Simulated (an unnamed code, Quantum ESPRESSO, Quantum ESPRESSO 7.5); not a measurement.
# Work function of Mo(100), 5 layers, one monolayer of Ga on top sites

Aim: the work function of each face of Mo(100), 5 layers, one monolayer of Ga on top sites, and how it moves with functional, pseudopotentials and boundary condition.

Main program and level: Quantum ESPRESSO 7.5; plane-wave DFT, PBE, GBRV ultrasoft pseudopotentials (geometry and cross-check by the unnamed code with PAW datasets; geometry under PBE).

Most raw output is cut from this account.

## Step 1: The structure

The cell holds 6 atoms: 5 Mo and 1 Ga. Its edges and angles: a = 3.150 Å, b = 3.150 Å, c = 25.300 Å, α = 90.0°, β = 90.0°, γ = 90.0°. It derives from Mo. Vacuum lies along c.

## Step 2: Geometry from the unnamed code

The geometry comes first, from a plane-wave PAW code, so that the later runs on this slab share one structure.

The input, input.yaml:

```yaml
crystal:
  lattice:
    - [3.15, 0.0, 0.0]
    - [0.0, 3.15, 0.0]
    - [0.0, 0.0, 25.3]
  atoms:
    - { symbol: Mo, position: [0.0, 0.0, 0.3280632411] }
    - { symbol: Mo, position: [0.5, 0.5, 0.3903162055] }
    - { symbol: Mo, position: [0.0, 0.0, 0.45256917] }
    - { symbol: Mo, position: [0.5, 0.5, 0.5148221344] }
    - { symbol: Mo, position: [0.0, 0.0, 0.5770750988] }
    - { symbol: Ga, position: [0.0, 0.0, 0.6861660079] }
kpoints:
  mp_grid: { grid: [8, 8, 1] }
hamiltonian:
  xc: pbe
scf:
  occupations: { method: fermi_dirac, width: 0.1 }
  convergence: { dr2_threshold: 1.0e-08 }
efield:
  axis: 3
  dipole_correction: true
  ramp_position: 0.97
  ramp_width: 0.04
relax:
  f_tol: 0.01
  constraints: [{ sites: [0, 1, 2] }]
output:
  write_potential: true
  write_density: true
  volumetric_format: npy
```

The run is started by

```
$ dft run input.yaml --threads 4 --pin off --max-ram 8192MiB --backend cpu --events-out ev --progress --plain --runs-dir out
```

The job ended after 25 s (4 threads of Arm Neoverse V1, shared host; peak memory 0.67 GiB).

The steps of the relaxation:

```
step  energy less that of the first step (eV)  largest force component (eV/Å)
   1                                   0.0000                          0.9565
   2                                  -0.0716                          0.7907
   3                                  -0.1035                          0.1208
   4                                  -0.1039                          0.0594
   5                                  -0.1042                          0.0014
```

Forces are held to the 8 operations that the run works with; a distortion that breaks them can't arise in this run.

The atoms that moved most (Å):

```
atom     dx     dy      dz  length
 Ga6  0.000  0.000  -0.238   0.238
 Mo5  0.000  0.000  -0.091   0.091
 Mo4  0.000  0.000   0.037   0.037
```

The relaxation lowers the energy by 17 meV an atom. Held were the atoms numbered 1, 2 and 3; the forces quoted are those on the free ones.

This step gave:

| Quantity | Value |
| --- | --- |
| free energy | -28559.1671 eV |
| energy at zero smearing | -28559.0579 eV |
| smearing term TS | 0.2184 eV |
| Fermi energy | 4.797 eV |
| symmetry operations | 8 |
| work function of the upper face | 4.293 eV |
| work function of the lower face | 3.954 eV |
| dipole along the normal | -0.01856 e·Å |

## Step 3: Ground state

A dipole correction (tefield, dipfield, eamp = 0) lets each face keep its own vacuum level; its ramp sits in the vacuum at emaxpos, and symmetry is switched off.

Level of this step: plane-wave DFT, PBE, GBRV ultrasoft pseudopotentials (Quantum ESPRESSO 7.5).

The input, scf.in:

```
&control
  prefix = 'scf'
  outdir = './out'
  pseudo_dir = './pseudo'
  calculation = 'scf'
  tprnfor = .true.
  tefield = .true.
  dipfield = .true.
/
&system
  ibrav = 0
  nat = 6
  ntyp = 2
  ecutwfc = 40
  ecutrho = 200
  occupations = 'smearing'
  smearing = 'mv'
  degauss = 0.02
  edir = 3
  emaxpos = 0.97
  eopreg = 0.04
  eamp = 0.0
/
&electrons
  conv_thr = 1e-07
  mixing_beta = 0.4
  electron_maxstep = 120
  mixing_mode = 'local-TF'
/
ATOMIC_SPECIES
  Mo  95.9500  mo_pbe_v1.uspp.F.UPF
  Ga  69.7230  ga_pbe_v1.4.uspp.F.UPF
CELL_PARAMETERS angstrom
  3.15000000000000 0.00000000000000 0.00000000000000
  0.00000000000000 3.15000000000000 0.00000000000000
  0.00000000000000 0.00000000000000 25.30000000000000
ATOMIC_POSITIONS crystal
  Mo  0.000000000000 0.000000000000 0.328063241100
  Mo  0.500000000000 0.500000000000 0.390316205500
  Mo  0.000000000000 0.000000000000 0.452569170000
  Mo  0.500000000000 0.500000000000 0.516269205646
  Mo  -0.000000000000 0.000000000000 0.573484577886
  Ga  -0.000000000000 0.000000000000 0.676747885631
K_POINTS automatic
  8 8 1 0 0 0
```

The run is started by

```
$ OMP_NUM_THREADS=1 mpirun -n 4 pw.x -nk 4 -in scf.in > scf.out
```

This step gave:

```
free energy             : -15125.9563 eV
Fermi energy            : 4.993 eV
dipole along the normal : -0.01741 e·Å
```

By routine:

```
     routine   calls
       PWSCF       1
   electrons       1
     c_bands      59
     cegterg     540
       h_psi    2792
        fftw  190988
    vloc_psi    2792
    sum_band      59
      calbec    3359
  add_vuspsi    2792
       s_psi    2792
h_psi:calbec    2792
     mix_rho      59
        ffts    6985
```

The run needed 59 iterations to bring the estimated error under 1e-07 Ry; the largest force on any atom, held or free, is 1.26 eV/Å.

## Step 4: Electrostatic potential

The vacuum level is read from the electrostatic potential (plot_num = 11), averaged over planes.

The input, pot.in:

```
&inputpp
  prefix = 'scf'
  outdir = './out'
  filplot = 'pot.dat'
  plot_num = 11
/
```

The run is started by

```
$ OMP_NUM_THREADS=1 mpirun -n 4 pp.x -in pot.in > pot.out
```

Numbers from this step:

| Quantity | Value |
| --- | --- |
| work function of the upper face | 4.281 eV |
| slope of the potential above | 4.71e-4 eV/Å |
| upper vacuum line continued to the top atoms, over the Fermi level | 4.278 eV |
| work function of the lower face | 3.963 eV |
| slope of the potential below | -8.37e-4 eV/Å |
| lower vacuum line continued to the bottom atoms, over the Fermi level | 3.958 eV |

The potential energy, planar mean oscillates, so the rows of the table below give means over windows of 1.58 Å about each position, cut where the curve ends. Its maxima inside the range that stand out by 2 % of the span (Å: eV): 9.1: -8.10, 10.7: -8.44, 12.3: -7.89, 13.8: -10.7, 15.9: 2.14. Its minima: 8.3: -23.5, 9.8: -23.9, 11.5: -24.1, 13.1: -24.0, 14.5: -23.6, 17.1: -9.86.

Electrostatic potential energy of an electron, with the sawtooth; zero at the Fermi level. Potential energy, planar mean against z; means over each step:

```
z (Å)  potential energy, planar mean (eV)
 0.79                                3.97
 2.37                                3.96
 3.95                                3.96
 5.53                                3.81
 7.11                              -0.809
 8.69                               -15.6
10.27                               -16.2
11.85                               -15.9
13.43                               -17.4
15.01                               -10.9
16.59                               -4.00
18.17                              0.0120
19.75                                4.16
21.33                                4.28
22.91                                4.28
24.49                                4.24
```

Electrostatic potential energy in the ca plane at fractional y = 0.000, with atoms of Mo and Ga within 0.2 Å of it. With pseudopotentials it is smooth inside the atoms' cores, unlike the true potential.

Values in eV, 5 rows by 16 columns, each cell a mean:
```
 -90  -33   -3  -78  -47   -3  -73  -52  -10  -45   -8    4    4    4    4    4
 -10   -3    0   -9   -5    0   -8   -5    1   -6    1    4    4    4    4    4
   0    1    1    0    0    1    0    1    3    1    3    4    4    4    4    4
 -27   -9    0  -24  -14    0  -22  -15   -2  -16   -1    4    4    4    4    4
-113  -44   -4  -99  -62   -4  -93  -68  -14  -54  -12    3    4    4    4    4
```
Columns run along c (16.0 Å, from fractional 0.31 to 0.94 of the cell; values clipped at the 3rd and 97th percentile), rows up along a (3.1 Å). Atoms in or near the plane, at fractional coordinates: Mo at (0.33, 0.00), Mo at (0.45, 0.00), Mo at (0.57, 0.00), Ga at (0.68, 0.00).

The vacuum is flat to 0.8 meV/Å, so its level is well defined. Inside the slab the curve depends on the local part of the pseudopotentials; only the vacuum level has a meaning of its own.

## Step 5: Macroscopic average

average.x takes the planar mean and smooths it over a window of one repeat.

The input, avg.in:

```
1
pot.dat
1.0
643
3
2.9763186463
```

The run is started by

```
$ OMP_NUM_THREADS=1 average.x < avg.in > avg.out
```

Read from the output:

```
average.x's running mean inside the slab, on the run's own zero                  : -11.20 eV
mean potential by an exact Fourier window inside the slab, on the run's own zero : -11.20 eV
```

The potential energy (planar mean) oscillates, so the rows of the table below give means over windows of 1.61 Å about each position, cut where the curve ends. Its maxima inside the range that stand out by 2 % of the span (Å: eV): 9.0: -8.04, 10.6: -8.54, 12.3: -7.80, 13.8: -10.7, 15.9: 2.16. Its minima: 8.3: -23.5, 9.9: -24.0, 11.4: -24.1, 13.1: -24.1, 14.5: -23.7, 17.2: -9.87.

Electrostatic potential energy of an electron, with the sawtooth; zero at the Fermi level; window 1.5750 Å. Table of potential energy by z; means over each step:

```
z (Å)  planar mean (eV)  running mean (eV)
 0.81              3.97               3.99
 2.42              3.96               3.96
 4.02              3.96               3.95
 5.63              3.77               3.68
 7.24             -2.58              -3.75
 8.85             -15.8              -15.5
10.46             -16.3              -16.2
12.07             -15.8              -15.9
13.68             -18.0              -17.1
15.29             -6.60              -7.03
16.90             -5.62              -4.45
18.51              2.21               1.41
20.12              4.23               4.20
21.73              4.28               4.28
23.34              4.28               4.28
24.95              4.21               4.18
```

Where the running mean is not flat inside, average.x's window, rounded to the grid, doesn't match the spacings there.

## Step 6: Density by pp.x

plot_num = 0 writes the valence density.

The input, rho.in:

```
&inputpp
  prefix = 'scf'
  outdir = './out'
  filplot = 'rho.dat'
  plot_num = 0
/
```

The run is started by

```
$ OMP_NUM_THREADS=1 mpirun -n 4 pp.x -in rho.in > rho.out
```

This step gave:

```
electrons by integration : 89.00 e
```

Mean over planes. The valence density, planar mean by z:

z (Å), valence density, planar mean (e/Å³) and a bar:
```
      4.5       0.00 
      5.0       0.00 
      5.5       0.00 
      6.0       0.01 
      6.5       0.02 
      7.0       0.06 #
      7.5       0.25 ###
      8.0       0.99 ############
      8.5       1.08 #############
      9.0       0.58 #######
      9.5       1.01 ############
     10.0       1.09 #############
     10.5       0.65 ########
     11.0       0.90 ###########
     11.5       1.09 #############
     12.0       0.73 #########
     12.5       0.72 #########
     13.0       1.10 #############
     13.5       0.97 ############
     14.0       0.86 ##########
     14.5       1.08 #############
     15.0       0.72 #########
     15.5       0.17 ##
     16.0       0.12 ##
     16.5       0.27 ###
     17.0       2.47 ##############################
     17.5       0.86 ##########
     18.0       0.12 #
     18.5       0.04 
     19.0       0.01 
     19.5       0.00 
     20.0       0.00 
     20.5       0.00 
     21.0       0.00
```

Valence density in the ca plane at fractional y = 0.000, with atoms of Mo and Ga within 0.2 Å of it. It is the smooth field of the valence electrons, not physical close to the nuclei.

Ten steps, logarithmic in the rise over the least value, from '0' (0 e/Å³) to '9' (55 e/Å³), each cell a mean:
```
44442001254531012444410147841000000000000000
23321000133311001233210012310000000000000000
01110000011110000111000000000000000000000000
00000000000000000000000000000000000000000000
00000000000000000010000000000000000000000000
12211000122210001122100001110000000000000000
34431001244421011344310125631000000000000000
43442001343431012434421159961000000000000000
```
Columns run along c (16.0 Å, from fractional 0.31 to 0.94 of the cell), rows up along a (3.1 Å). Atoms in or near the plane, at fractional coordinates: Mo at (0.33, 0.00), Mo at (0.45, 0.00), Mo at (0.57, 0.00), Ga at (0.68, 0.00).

The density integrates to 89.000 electrons, as the 89 of the input ask.

## Step 7: Projected density of states

projwfc.x splits the states by atom and orbital; the spilling says how much the atomic basis misses.

The input, pdos.in:

```
&projwfc
  prefix = 'scf'
  outdir = './out'
  filpdos = 'pdos'
  Emin = -3.007
  Emax = 8.993
  DeltaE = 0.1
  ngauss = 0
  degauss = 0.01
/
```

The run is started by

```
$ OMP_NUM_THREADS=1 mpirun -n 4 projwfc.x -in pdos.in > pdos.out
```

This step gave:

* spilling of the projection: 9.00e-4

Projected DOS an atom over height of the atomic layer and energy from the Fermi level. Columns are the atomic layers from the bottom up.

Ten even steps from '0' (0.00 states/eV) to '9' (2.39 states/eV), each cell a mean:
```
855543
946242
623253
913273
821272
632473
545451
554450
654550
575851
477851
476530
145310
147420
023322
001001
000012
000000
000002
000000
000000
000000
```
Columns: height of the atomic layer (Å) from 8.3 to 17.1 (not evenly spaced); rows upwards: energy from the Fermi level (eV) from -8.00 to 1.40.

The atomic orbitals miss 0.1 % of the occupied states; for empty states the projections can miss much more.

## Step 8: Ground state: open boundaries by the effective screening medium

The effective screening medium with bc1 puts vacuum on both sides and removes the images along the normal. The slab must sit about z = 0, symmetry is kept, and the .esm1 file holds the planar potential.

The input, esm.in:

```
&control
  prefix = 'esm'
  outdir = './out'
  pseudo_dir = './pseudo'
  calculation = 'scf'
  tprnfor = .true.
/
&system
  ibrav = 0
  nat = 6
  ntyp = 2
  ecutwfc = 40
  ecutrho = 200
  occupations = 'smearing'
  smearing = 'mv'
  degauss = 0.02
  assume_isolated = 'esm'
  esm_bc = 'bc1'
/
&electrons
  conv_thr = 1e-07
  mixing_beta = 0.4
  electron_maxstep = 120
  mixing_mode = 'local-TF'
/
ATOMIC_SPECIES
  Mo  95.9500  mo_pbe_v1.uspp.F.UPF
  Ga  69.7230  ga_pbe_v1.4.uspp.F.UPF
CELL_PARAMETERS angstrom
  3.15000000000000 0.00000000000000 0.00000000000000
  0.00000000000000 3.15000000000000 0.00000000000000
  0.00000000000000 0.00000000000000 25.30000000000000
ATOMIC_POSITIONS crystal
  Mo  0.000000000000 0.000000000000 -0.174342322265
  Mo  0.500000000000 0.500000000000 -0.112089357865
  Mo  0.000000000000 0.000000000000 -0.049836393365
  Mo  0.500000000000 0.500000000000 0.013863642280
  Mo  -0.000000000000 0.000000000000 0.071079014521
  Ga  -0.000000000000 0.000000000000 0.174342322265
K_POINTS automatic
  8 8 1 0 0 0
```

The run is started by

```
$ OMP_NUM_THREADS=1 mpirun -n 4 pw.x -nk 4 -in esm.in > esm.out
```

Numbers from this step:

```
free energy                                                    : -15125.9562 eV
Fermi energy                                                   : -4.123 eV
vacuum line at the lower end of the cell, over the Fermi level : 3.964 eV
vacuum line at the upper end of the cell, over the Fermi level : 4.281 eV
```

The potential energy, planar mean oscillates, so the rows of the table below give means over windows of 1.58 Å about each position, cut where the curve ends. Its maxima inside the range that stand out by 2 % of the span (Å: eV): -3.6: -7.95, -2.0: -8.66, -0.5: -7.79, 1.1: -10.7, 3.2: 2.16. Its minima: -4.5: -23.4, -2.8: -24.0, -1.3: -24.1, 0.3: -24.1, 1.8: -23.7, 4.5: -9.86.

Electrostatic potential energy of an electron; zero at the Fermi level. Potential energy, planar mean against z; means over each step:

```
 z (Å)  potential energy, planar mean (eV)
-11.86                                3.96
-10.28                                3.96
 -8.70                                3.96
 -7.12                                3.79
 -5.54                               -1.53
 -3.96                               -15.7
 -2.38                               -16.2
 -0.80                               -15.8
  0.78                               -17.6
  2.36                               -10.0
  3.94                               -4.40
  5.52                               0.476
  7.10                                4.18
  8.68                                4.28
 10.26                                4.28
 11.84                                4.28
```

The vacuum levels are read from the outermost 0.7 Å of the cell on either side.

The run needed 119 iterations to bring the estimated error under 1e-07 Ry; the largest force on any atom, held or free, is 1.26 eV/Å.

The upper level is 4.281 eV against 4.281 eV from the periodic run.

## Step 9: Self-consistent run: RPBE, GBRV ultrasoft

The geometry stays; functional or pseudopotentials change.

Level of this step: plane-wave DFT, RPBE, GBRV ultrasoft pseudopotentials made under PBE (Quantum ESPRESSO 7.5). input_dft overrides the functional of the files.

gbrv-rpbe.in, as its differences from the input of step 8:

```diff
@@ -1,3 +1,3 @@
 &control
-  prefix = 'esm'
+  prefix = 'gbrv-rpbe'
   outdir = './out'
@@ -13,2 +13,3 @@
   ecutrho = 200
+  input_dft = 'rpbe'
   occupations = 'smearing'
```

The run is started by

```
$ OMP_NUM_THREADS=1 mpirun -n 4 pw.x -nk 4 -in gbrv-rpbe.in > gbrv-rpbe.out
```

The run ended without convergence. The estimated SCF accuracy went from 4.78e+03 Ry in the first cycle kept to 1.29 Ry at best and 5.03 Ry in the last.

More iterations help only where the error still falls; otherwise the mixing, the start or the set-up has to change.

## Step 10: Ground state: PBEsol, GBRV ultrasoft

Level of this step: plane-wave DFT, PBEsol, GBRV ultrasoft pseudopotentials (Quantum ESPRESSO 7.5).

gbrv-pbesol.in, as its differences from the input of step 9:

```diff
@@ -1,3 +1,3 @@
 &control
-  prefix = 'gbrv-rpbe'
+  prefix = 'gbrv-pbesol'
   outdir = './out'
@@ -13,3 +13,2 @@
   ecutrho = 200
-  input_dft = 'rpbe'
   occupations = 'smearing'
@@ -27,4 +26,4 @@
 ATOMIC_SPECIES
-  Mo  95.9500  mo_pbe_v1.uspp.F.UPF
-  Ga  69.7230  ga_pbe_v1.4.uspp.F.UPF
+  Mo  95.9500  mo_pbesol_v1.uspp.F.UPF
+  Ga  69.7230  ga_pbesol_v1.4.uspp.F.UPF
 CELL_PARAMETERS angstrom
```

The run is started by

```
$ OMP_NUM_THREADS=1 mpirun -n 4 pw.x -nk 4 -in gbrv-pbesol.in > gbrv-pbesol.out
```

The run ended without convergence. The estimated SCF accuracy went from 4.89e+03 Ry in the first cycle kept to 6.36 Ry at best and 55.5 Ry in the last.

More iterations help only where the error still falls; otherwise the mixing, the start or the set-up has to change.

(Part 1 of 2 ends here.)

[Logs are printed without paths, hosts, clocks, repeated set-up lines and the standing remarks that a program may print on its own settings, such as how far it seeks lower states.]

[Hosts, paths, dates, database ids (printed as entryN), source tags and the programs' standing remarks are cut or masked in the printed files.]

[Maps of the electrostatic potential energy from the unnamed code leave out the sawtooth potential of an applied field or a dipole correction, so their vacuum need not be flat; planar profiles and work functions include it.]
